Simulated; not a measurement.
# What other settings do to the phonons of CuF (model cell, started as CsCl type)

Aim: a phonon run on CuF (model cell, started as CsCl type) at the usual settings, then tests of other inputs against it.

Program: an electronic-structure code. Level of theory: DFT r2SCAN, scalar-relativistic, plane waves, PAW. Results are calculated unless marked as measured.

The structure was built from a prototype and need not be the compound's stable phase.

## Step 1: Starting point

Symmetry: Pm-3m, No. 221, cubic system. Conventional cell: a = 2.738 Å, b = 2.738 Å, c = 2.738 Å, α = 90.00°, β = 90.00°, γ = 90.00°. Nearest to Cu lie 8 F at 2.37 Å. Nearest to F lie 8 Cu at 2.37 Å. Farther neighbours and most contacts between anions are not listed.

## Step 2: Linear response at the zone centre

The cell comes from relaxations at this level that are not shown. The zone centre comes first: it holds the modes that light can see, as far as symmetry allows. No field response is asked, since the mesh shows no gap.

The input, input.yaml:

```yaml
crystal:
  lattice:
    - [2.7384665451, 0.0, 0.0]
    - [0.0, 2.7384665451, 0.0]
    - [0.0, 0.0, 2.7384665451]
  atoms:
    - { symbol: Cu, position: [0.0, 0.0, 0.0] }
    - { symbol: F, position: [0.5, 0.5, 0.5] }
kpoints:
  mp_grid: { grid: [16, 16, 16] }
hamiltonian:
  xc: r2scan
scf:
  occupations: { method: methfessel_paxton, width: 0.15 }
output:
  eigenvalues: true
phonons:
  method: dfpt
```

Started as:

```sh
> dft run input.yaml --threads 4 --pin off --max-ram 7168MiB --backend cpu --events-out ev --progress --plain --runs-dir out
```

Numbers of over 12 decimals in the logs are rounded to 6 here.

The program printed:

```text
Engine: dft, aarch64-unknown-linux-gnu
Pseudopotentials: kind: paw
Pseudopotential: Cu, paw, valence charge 19, recommended cutoff 500 eV (meta_gga), Cu.paw
Pseudopotential: F, paw, valence charge 7, recommended cutoff 500 eV (meta_gga), F.paw
Functional definition: r2SCAN
  parameter k0 = 0.174
  parameter k1 = 0.065
  parameter a1 = 4.9479
  exchange = r2scan_x(k0 = k0, k1 = k1, a1 = a1)
  correlation = r2scan_c
Crystal: 2 atoms, lattice volume = 20.536 Å³
Basis set: ecut = 500 eV, 485 PW (Γ), exchange–correlation on 200×200×200 points (1000 copies of the dense FFT grid, shifted against one another)
Bands: 17, of which v1, the nominal top of the filled ones, is band 13 counted from 1 (12 counted from 0)
Symmetry: 48 space group operations
k-points: 405 of 4096 (irreducible under 8 space group operations, time reversal used)
Non-local potential: Cu, projectors of the file, l = 0: 3, l = 1: 2, l = 2: 3, l = 3: 1
Non-local potential: F, projectors of the file, l = 0: 2, l = 1: 2, l = 2: 1
PAW form: soft (Blöchl's): semilocal exchange-correlation on the pseudo side does not see the compensation charge
PAW frozen core: Cu, regenerated for the run's functional (the file was generated under x = pbe(κ = 0.804, μ = 0.219515), c = pbe(β = 0.066725))
PAW frozen core: F, regenerated for the run's functional (the file was generated under x = pbe(κ = 0.804, μ = 0.219515), c = pbe(β = 0.066725))
PAW one-centre angular grid: Cu, 590 points (default); XC on 160 Gauss nodes
PAW one-centre angular grid: F, 302 points (default); XC on 160 Gauss nodes
Initial density: superposition of atomic densities (neutral atoms: chi_scale 0, normalization atom), corrected by the library's trained network
Initial wavefunctions: pseudopotential atomic-orbital guess
Functional: x = r2scan, c = r2scan; τ floored in thin density (d = 2e-4 eV/Å³)
SCF iter   1: F=—  HF=-7439.911284 eV  |F-HF|=—  |Δ(HF+E_count)|=         —  Δρ=4.43e-2  dr2=2.22e-1  dr2_τ=1.90e-2  ethr=1.77e-3  ⟨swp⟩=4.4  Hψ=28337  notcnv=0
preconditioner: auto → none  [metal: Δε(μ)=0.004 eV  Ē_g=15.964 eV  σ=0.150 eV  W_gap=0.02  n_scr=6 (ndim 8)  ℏωp=34.8 eV  f_vac=0.000  D(μ)=1.45/eV (n_scr^D=18)  sad-step TF]
SCF iter   2: F=—  HF=-7439.898007 eV  |F-HF|=—  |Δ(HF+E_count)|=   1.33e-2  S|Δr|=    0.00e0  Δρ=1.24e-2  dr2=1.58e-2  dr2_τ=3.40e-3  ethr=8.55e-4  ⟨swp⟩=2.0  Hψ=13769  notcnv=0
SCF iter   3: F=—  HF=-7439.884816 eV  |F-HF|=—  |Δ(HF+E_count)|=   1.32e-2  S|Δr|=    0.00e0  Δρ=1.11e-2  dr2=1.50e-2  dr2_τ=5.33e-4  ethr=6.07e-5  ⟨swp⟩=2.0  Hψ=13692  notcnv=0
SCF iter   4: F=—  HF=-7439.882733 eV  |F-HF|=—  |Δ(HF+E_count)|=   2.08e-3  S|Δr|=    0.00e0  Δρ=4.89e-3  dr2=3.82e-3  dr2_τ=2.83e-4  ethr=5.78e-5  ⟨swp⟩=1.0  Hψ=10128  notcnv=0
SCF iter   5: F=—  HF=-7439.881703 eV  |F-HF|=—  |Δ(HF+E_count)|=   1.03e-3  S|Δr|=    0.00e0  Δρ=1.28e-3  dr2=2.23e-4  dr2_τ=7.72e-6  ethr=1.47e-5  ⟨swp⟩=2.0  Hψ=7928  notcnv=0
SCF iter   6: F=—  HF=-7439.881812 eV  |F-HF|=—  |Δ(HF+E_count)|=   1.08e-4  S|Δr|=    0.00e0  Δρ=3.66e-4  dr2=2.15e-5  dr2_τ=7.78e-7  ethr=8.56e-7  ⟨swp⟩=2.0  Hψ=8969  notcnv=0
SCF iter   7: F=—  HF=-7439.881808 eV  |F-HF|=—  |Δ(HF+E_count)|=   4.11e-6  S|Δr|=    0.00e0  Δρ=5.33e-5  dr2=3.49e-7  dr2_τ=8.09e-9  ethr=8.29e-8  ⟨swp⟩=2.4  Hψ=9577  notcnv=0
SCF iter   8: F=—  HF=-7439.881804 eV  |F-HF|=—  |Δ(HF+E_count)|=   3.56e-6  S|Δr|=    0.00e0  Δρ=4.13e-6  dr2=2.07e-9  dr2_τ=1.85e-10  ethr=1.34e-9  ⟨swp⟩=2.3  Hψ=8465  notcnv=0
SCF iter   9: F=—  HF=-7439.881804 eV  |F-HF|=—  |Δ(HF+E_count)|=  6.01e-10  S|Δr|=    0.00e0  Δρ=5.05e-7  dr2=3.60e-11  dr2_τ=2.91e-12  ethr=7.97e-12  ⟨swp⟩=2.0  Hψ=10181  notcnv=0
SCF iter  10: F=-7439.881804 eV  HF=-7439.881804 eV  |F-HF|=1.82e-12  |Δ(HF+E_count)|=  1.00e-11  S|Δr|=    0.00e0  Δρ=2.94e-8  dr2=7.84e-14  dr2_τ=2.90e-15  ethr=1.00e-12  ⟨swp⟩=5.0  Hψ=28011  notcnv=0
SCF 1 converged in 10 iterations: F = -7439.881804 eV  dr2 = 7.84e-14
  greatest PAW one-centre occupation: 1.001 electrons in one spin orbital (limit 2), on the Cu atom at site 0 (counted from 0), in its partial waves of l = 1
DFPT response loops at Γ: preconditioner auto → Kerker (q_TF=auto, 2.838 Å⁻¹) (partly filled bands, converged f_vac=0.000); β = 1.00, the filter's whole step (`scf.mixing.beta` (0.50) is not read by the response loops under this deck's `scf.mixing.preconditioner`; to damp them name `kerker` or `kerker_dos`, under which they read `scf.mixing.beta`, and type it under 1.00, their step now; both keys bind the ground state too); Broyden in place of MSR1
SCF converged after 10 iterations
Stability not checked: this state was not tested for a lower state beside it, because cold or Methfessel-Paxton smearing, or corrected tetrahedra, fill the levels in a way that the test cannot read (fill_not_monotonic; see scf.lower_state_search)
Free energy (F): -7439.881804 eV
Harris-Foulkes:  -7439.881804 eV  (|F-HF|=1.82e-12)
Internal energy: -7439.889775 eV  (E = F + TS)
E sigma→0 (E₀):  -7439.883797 eV
Entropy (-TS):   0.007971 eV (3.986 meV/atom)
Fermi energy:    11.313483 eV
--- Per-component energies (eV) ---
  E_band       = -448.881329
  E_kinetic    = 508.631187
  E_local      = -4888.891215  (includes V_loc(G=0)·N_el)
  E_nonlocal   = 494.050609
  E_hartree    = 2128.662921
  E_xc         = -159.461554
  E_vxc        = -234.391364  (∫ρ·V_xc dr)
  E_paw        = -1903.252487  (= ΣΔE_a)
  E_vpaw       = -601.879709  (= ΣTr[D̂ρ^β])
  E_aug_tail   = 0.001052  (compensation charges beyond the density's cutoff)
  E_vtau       = 16.272249  (kinetic-family band-sum trace: ∫τ·v_τ [+ j·A + Jᵃ·Aᵃ] dr)
  E_ewald      = -3619.297789
  E_core_change = -0.332500  (= ΣΔE_core)
  E_smearing   = 0.007971  (= −TS)
  E_closure    = 0.000000  (closes the sum)
  Σ components = -7439.881804   (vs F -7439.881804, Δ=0.00e0)
--- Band table (eV; the first three rows and the last of 405) ---
  k-point 0: bands = [... 9 lower, 9.4328, 9.8326, 10.9233, 10.9233, 10.9233, 27.3430, 27.3430, 29.2500]
  k-point 1: bands = [... 9 lower, 9.4954, 10.0547, 10.9252, 10.9290, 10.9290, 26.5267, 27.3853, 29.2457]
  k-point 2: bands = [... 9 lower, 9.6572, 10.6107, 10.9307, 10.9459, 10.9459, 25.1295, 27.5128, 29.2286]
  k-point 404: bands = [... 9 lower, 11.2234, 11.2234, 11.3417, 11.3417, 18.7992, 18.7992, 18.7992, 23.4865]
--- Phonons (Γ-DFPT): 2 representative perturbations + reference, on 405 of 4096 k-points (Σ response iterations 14) ---
  k mesh reduced under 8 symmetry operations, with k and −k counted as one. Each operation leaves every solved perturbation unchanged. A smaller set is not considered because the functional reads the kinetic-energy density
  ASR residual: 2.499e-5 → 0.000e0 eV/Å²; symmetrization residual: 1.694e-6 eV/Å²
  ASR residual per site (eV/Å²): 2.50e-5 1.60e-5
  Γ frequencies (cm⁻¹): 0.00 0.00 0.00 69.33 69.33 69.33
  non-analytic LO–TO correction: not included (Born effective charges unavailable; polar crystals: no LO–TO splitting at Γ)
```

It took 32 s on 4 threads of Arm Neoverse V1, shared host; peak memory 2.2 GiB.

This step gave:

```
volume per atom                                         : 10.27 Å³
gap on the k-mesh                                       : 0 eV
sum-rule residual before enforcement                    : 2.50e-5 eV/Å²
point group                                             : m-3m
highest optical mode at the zone centre (no LO-TO term) : 69.33 cm⁻¹
lowest optical zone-centre mode                         : 69.33 cm⁻¹
```

Patterns of degenerate modes are one choice out of their space. Modes at Γ, with each element's share of the kinetic energy:

| mode | frequency (cm⁻¹) | symmetry | Cu % | F % |
| --- | --- | --- | --- | --- |
| 1 | 0.0 | acoustic | 77 | 23 |
| 2 | 0.0 | acoustic | 77 | 23 |
| 3 | 0.0 | acoustic | 77 | 23 |
| 4 | 69.3 | T1u | 23 | 77 |
| 5 | 69.3 | T1u | 23 | 77 |
| 6 | 69.3 | T1u | 23 | 77 |

Displacements in mode 5 (69.3 cm⁻¹), the largest set to 1:
```
Cu1 -0.30  0.00  0.00
F2   1.00  0.00  0.00
```

Before it was imposed, the acoustic sum rule was missed by 2.5e-5 eV/Å². Small misses are needed for a sound result but don't prove that mesh and cutoff are converged. The lowest optical mode is real, 69.3 cm⁻¹.

## Step 3: Phonons on a q mesh

Stability and thermal properties need the whole zone. Linear response on a 4×4×4 q mesh gives force constants as far as a supercell of that size would.

Changes to input.yaml since step 2:

```diff
@@ -18 +18,8 @@
   method: dfpt
+  qmesh: [4, 4, 4]
+  temperatures: { t_max: 1000, t_step: 50 }
+  qpath:
+    path:
+      - [[0.0, 0.0, 0.0], [0.0, 0.5, 0.0], [0.5, 0.5, 0.0], [0.0, 0.0, 0.0], [0.5, 0.5, 0.5], [0.0, 0.5, 0.0]]
+      - [[0.5, 0.5, 0.5], [0.5, 0.5, 0.0]]
+    npoints: 10
```

The program printed:

```text
[...]
Crystal: 2 atoms, lattice volume = 20.536 Å³
Basis set: ecut = 500 eV, 485 PW (Γ), exchange–correlation on 200×200×200 points (1000 copies of the dense FFT grid, shifted against one another)
Bands: 17, of which v1, the nominal top of the filled ones, is band 13 counted from 1 (12 counted from 0)
Symmetry: 48 space group operations
k-points: 405 of 4096 (irreducible under 8 space group operations, time reversal used)
[...]
SCF iter   1: F=—  HF=-7439.911284 eV  |F-HF|=—  |Δ(HF+E_count)|=         —  Δρ=4.43e-2  dr2=2.22e-1  dr2_τ=1.90e-2  ethr=1.77e-3  ⟨swp⟩=4.4  Hψ=28337  notcnv=0
[...]
SCF iter  10: F=-7439.881804 eV  HF=-7439.881804 eV  |F-HF|=1.82e-12  |Δ(HF+E_count)|=  1.00e-11  S|Δr|=    0.00e0  Δρ=2.94e-8  dr2=7.84e-14  dr2_τ=2.90e-15  ethr=1.00e-12  ⟨swp⟩=5.0  Hψ=28011  notcnv=0
SCF 1 converged in 10 iterations: F = -7439.881804 eV  dr2 = 7.84e-14
[...]
Basis set: ecut = 500 eV, 485 PW (Γ), exchange–correlation on 80×80×80 points (64 copies of the dense FFT grid, shifted against one another)
k-points: 165 of 4096
[...]
iter 1 solved again at ethr=4.31e-10 eV; its pass at ethr=3.10e-3 eV (dr2=1.12e-7 eV) is discarded
[...]
SCF iter   3: F=-7439.881798 eV  HF=-7439.881798 eV  |F-HF|=1.82e-12  |Δ(HF+E_count)|=    0.00e0  S|Δr|=    0.00e0  Δρ=2.20e-7  dr2=3.82e-12  dr2_τ=6.22e-13  ethr=1.00e-12  ⟨swp⟩=4.1  Hψ=8401  notcnv=0
SCF 2 converged in 3 iterations: F = -7439.881798 eV  dr2 = 3.82e-12
phonons: the bands overlap, so this run is a metal and interpolates without the dipole-dipole term. If the crystal is really an insulator or semiconductor, its LO-TO splitting is missing
[...]
NSCF: frozen V_eff on 165 k-points
[...]
SCF converged after 10 iterations
[...]
Free energy (F): -7439.881804 eV
[...]
Internal energy: -7439.889775 eV  (E = F + TS)
E sigma→0 (E₀):  -7439.883797 eV
Entropy (-TS):   0.007971 eV (3.986 meV/atom)
Fermi energy:    11.313483 eV
[...]
--- Band table (eV; the first three rows and the last of 405) ---
  k-point 0: bands = [... 9 lower, 9.4328, 9.8326, 10.9233, 10.9233, 10.9233, 27.3430, 27.3430, 29.2500]
  k-point 1: bands = [... 9 lower, 9.4954, 10.0547, 10.9252, 10.9290, 10.9290, 26.5267, 27.3853, 29.2457]
  k-point 2: bands = [... 9 lower, 9.6572, 10.6107, 10.9307, 10.9459, 10.9459, 25.1295, 27.5128, 29.2286]
  k-point 404: bands = [... 9 lower, 11.2234, 11.2234, 11.3417, 11.3417, 18.7992, 18.7992, 18.7992, 23.4865]
[...]
ASR residual: 2.499e-5 → 0.000e0 eV/Å²; symmetrization residual: 1.694e-6 eV/Å²
  ASR residual per site (eV/Å²): 2.50e-5 1.60e-5
  Γ frequencies (cm⁻¹): 0.00 0.00 0.00 69.33 69.33 69.33
--- Phonons (arbitrary-q DFPT): 10 irreducible q on the 4×4×4 mesh ---
  q = [0.0000, 0.0000, 0.0000] (star 1, of the zone-centre solve; hermiticity 1.31e-5, symmetrization 6.74e-12): -0.00 -0.00 0.00 69.33 69.33 69.33
  q = [0.0000, 0.0000, 0.2500] (star 6, 4 solved perturbations in 4032 linear systems a pass and spin channel, the states on 1296 of 4096 k-point pairs; hermiticity 3.47e-6, symmetrization 8.00e-13): -86.16 -86.16 27.28 27.28 121.60 217.35
[...]
q = [0.0000, 0.2500, -0.5000] (star 12, 6 solved perturbations on 1296 of 4096 k-point pairs; hermiticity 1.47e-6, symmetrization 1.09e-13): -121.95 -40.51 73.47 121.47 167.14 267.04
[...]
sum rule: each row above includes the acoustic sum rule's correction from the zone centre's row sums; it moved no ω² by more than (0.48 cm⁻¹)²
  mesh force constants: q→R imaginary residual 4.10e-18; ASR residual 2.499e-5 → 0.000e0 eV/Å²; symmetrization residual 1.554e-15 eV/Å²
  interpolated dispersion: 62 rows × 6 modes
  density of states and harmonic sums: on the 24×24×24 q-mesh, interpolated from the force constants of a 4×4×4 supercell (no non-analytic term)
  largest difference from the sums on the solved wave vectors: F 1.01e-2 eV, S 1.35e-5 and C_V 3.41e-6 eV/K
  zero-point energy: 0.036466 eV/cell   skipped modes (ω ≤ 0): 599, of them read as no rigid motion or as one in doubt: 596 (1.305e0 modes/cell left out, lowest -134.43 cm⁻¹)   left out of the sums: 2.18e-1 of the cell's modes: C_V's classical limit lies that fraction below 3 k_B per atom; for a crystal, a wire or a layer, F and S can be off by more, and a phonons.interpolated_qmesh denser along its periods is the remedy for the sampling
```

Run time: 26 min. Hardware: 4 threads; peak memory 4.1 GiB; 1.7 h of CPU time.

Numbers from this step:

| Item | Value |
| --- | --- |
| lowest frequency on the path | -134.4 cm⁻¹ |
| highest frequency on the path or at a solved wavevector | 272.6 cm⁻¹ |
| lowest mode on the q mesh (acoustic modes at Γ apart) | -134.4 cm⁻¹ |

Frequencies (cm⁻¹) solved at each irreducible wavevector; negative means imaginary. Frequencies by wavevector, by row:

| q in reciprocal lattice units | star | mode 1 | mode 2 | mode 3 | mode 4 | mode 5 | mode 6 |
| --- | --- | --- | --- | --- | --- | --- | --- |
| 0 0 0 | 1 | 0 | 0 | 0 | 69.3 | 69.3 | 69.3 |
| 0 0 0.25 | 6 | -86.2 | -86.2 | 27.3 | 27.3 | 121.6 | 217.3 |
| 0 0 -0.5 | 3 | -134.4 | -134.4 | -19.5 | -19.5 | 167.5 | 272.6 |
| 0 0.25 0.25 | 12 | -106.1 | -21.9 | 58.5 | 124.3 | 183.4 | 197.8 |
| 0 0.25 -0.5 | 12 | -122 | -40.5 | 73.5 | 121.5 | 167.1 | 267 |
| 0 -0.5 -0.5 | 3 | -108.1 | -53.2 | 83.6 | 83.6 | 249.4 | 249.4 |
| 0.25 0.25 0.25 | 8 | 44.5 | 44.5 | 119 | 133.9 | 133.9 | 215 |
| 0.25 0.25 -0.5 | 12 | 9.4 | 62.5 | 65.3 | 97.3 | 171.2 | 240.3 |
| 0.25 -0.5 -0.5 | 6 | 49.9 | 55.4 | 78.2 | 78.2 | 200.8 | 200.8 |
| -0.5 -0.5 -0.5 | 1 | 90.7 | 90.7 | 90.7 | 130.9 | 130.9 | 130.9 |

Symmetry leaves 10 wavevectors to solve. The lowest mode among them, the acoustic zeros apart, lies at q = (0, 0, -0.5) and is imaginary, 134.4i cm⁻¹, so the energy falls along it.

## Step 4: Test: three SCF iterations

The change under test: three SCF iterations. The ground state may not be reached. Against the base run the input also has no q mesh.

input.yaml, the sections that differ from step 3:

```yaml
scf:
  occupations: { method: methfessel_paxton, width: 0.15 }
  max_iter: 3
phonons:
  method: dfpt
# crystal, kpoints, hamiltonian, output: as in step 3
```

The program printed:

```text
Engine: dft, aarch64-unknown-linux-gnu
Pseudopotentials: kind: paw
Pseudopotential: Cu, paw, valence charge 19, recommended cutoff 500 eV (meta_gga), Cu.paw
Pseudopotential: F, paw, valence charge 7, recommended cutoff 500 eV (meta_gga), F.paw
Functional definition: r2SCAN
  parameter k0 = 0.174
  parameter k1 = 0.065
  parameter a1 = 4.9479
  exchange = r2scan_x(k0 = k0, k1 = k1, a1 = a1)
  correlation = r2scan_c
Crystal: 2 atoms, lattice volume = 20.536 Å³
Basis set: ecut = 500 eV, 485 PW (Γ), exchange–correlation on 200×200×200 points (1000 copies of the dense FFT grid, shifted against one another)
Bands: 17, of which v1, the nominal top of the filled ones, is band 13 counted from 1 (12 counted from 0)
Symmetry: 48 space group operations
k-points: 405 of 4096 (irreducible under 8 space group operations, time reversal used)
Non-local potential: Cu, projectors of the file, l = 0: 3, l = 1: 2, l = 2: 3, l = 3: 1
Non-local potential: F, projectors of the file, l = 0: 2, l = 1: 2, l = 2: 1
PAW form: soft (Blöchl's): semilocal exchange-correlation on the pseudo side does not see the compensation charge
PAW frozen core: Cu, regenerated for the run's functional (the file was generated under x = pbe(κ = 0.804, μ = 0.219515), c = pbe(β = 0.066725))
PAW frozen core: F, regenerated for the run's functional (the file was generated under x = pbe(κ = 0.804, μ = 0.219515), c = pbe(β = 0.066725))
PAW one-centre angular grid: Cu, 590 points (default); XC on 160 Gauss nodes
PAW one-centre angular grid: F, 302 points (default); XC on 160 Gauss nodes
Initial density: superposition of atomic densities (neutral atoms: chi_scale 0, normalization atom), corrected by the library's trained network
Initial wavefunctions: pseudopotential atomic-orbital guess
Functional: x = r2scan, c = r2scan; τ floored in thin density (d = 2e-4 eV/Å³)
SCF iter   1: F=—  HF=-7439.911300 eV  |F-HF|=—  |Δ(HF+E_count)|=         —  Δρ=4.43e-2  dr2=2.22e-1  dr2_τ=1.90e-2  ethr=1.77e-3  ⟨swp⟩=4.0  Hψ=63831  notcnv=0
preconditioner: auto → none  [metal: Δε(μ)=0.004 eV  Ē_g=15.964 eV  σ=0.150 eV  W_gap=0.02  n_scr=6 (ndim 8)  ℏωp=34.8 eV  f_vac=0.000  D(μ)=1.45/eV (n_scr^D=18)  sad-step TF]
SCF iter   2: F=—  HF=-7439.897922 eV  |F-HF|=—  |Δ(HF+E_count)|=   1.34e-2  S|Δr|=    0.00e0  Δρ=1.23e-2  dr2=1.55e-2  dr2_τ=3.41e-3  ethr=8.56e-4  ⟨swp⟩=3.2  Hψ=42902  notcnv=0
SCF iter   3: F=—  HF=-7439.884763 eV  |F-HF|=—  |Δ(HF+E_count)|=   1.32e-2  S|Δr|=    0.00e0  Δρ=1.10e-2  dr2=1.48e-2  dr2_τ=5.31e-4  ethr=5.98e-5  ⟨swp⟩=2.8  Hψ=43761  notcnv=0
Error: did not converge after 3 iterations: dr2 = 1.48e-2 (threshold 1.00e-11), under the density mixer `msr1`, which `scf.mixing.algorithm: auto` chose by the deck's other keys (type `scf.mixing.algorithm: msr1` to keep it); raise `scf.max_iter`, which need not help a stalled SCF, or adjust the mixing (`scf.mixing`) or, under a smearing, its width (`scf.occupations.width`, in either direction: another width is another result); this SCF holds its density and magnetisation to the symmetry operations that it keeps, and cannot end on a state that breaks one of them: if the state sought breaks one, re-run with `crystal.symmetry.detect: [rest of the remark cut]
```

It took 3.8 s on 4 threads; peak memory 0.77 GiB.

The run stopped without converging, so none of its numbers is a property of the system.

The fault put into the input: too few SCF iterations.

[end of part 1 of 2]

[Logs are printed without paths, hosts, clocks, repeated set-up lines and the standing remarks that a program may print on its own settings, such as how far it seeks lower states.]

[Hosts, paths, dates, database ids (printed as entryN), source tags and the programs' standing remarks are cut or masked in the printed files.]
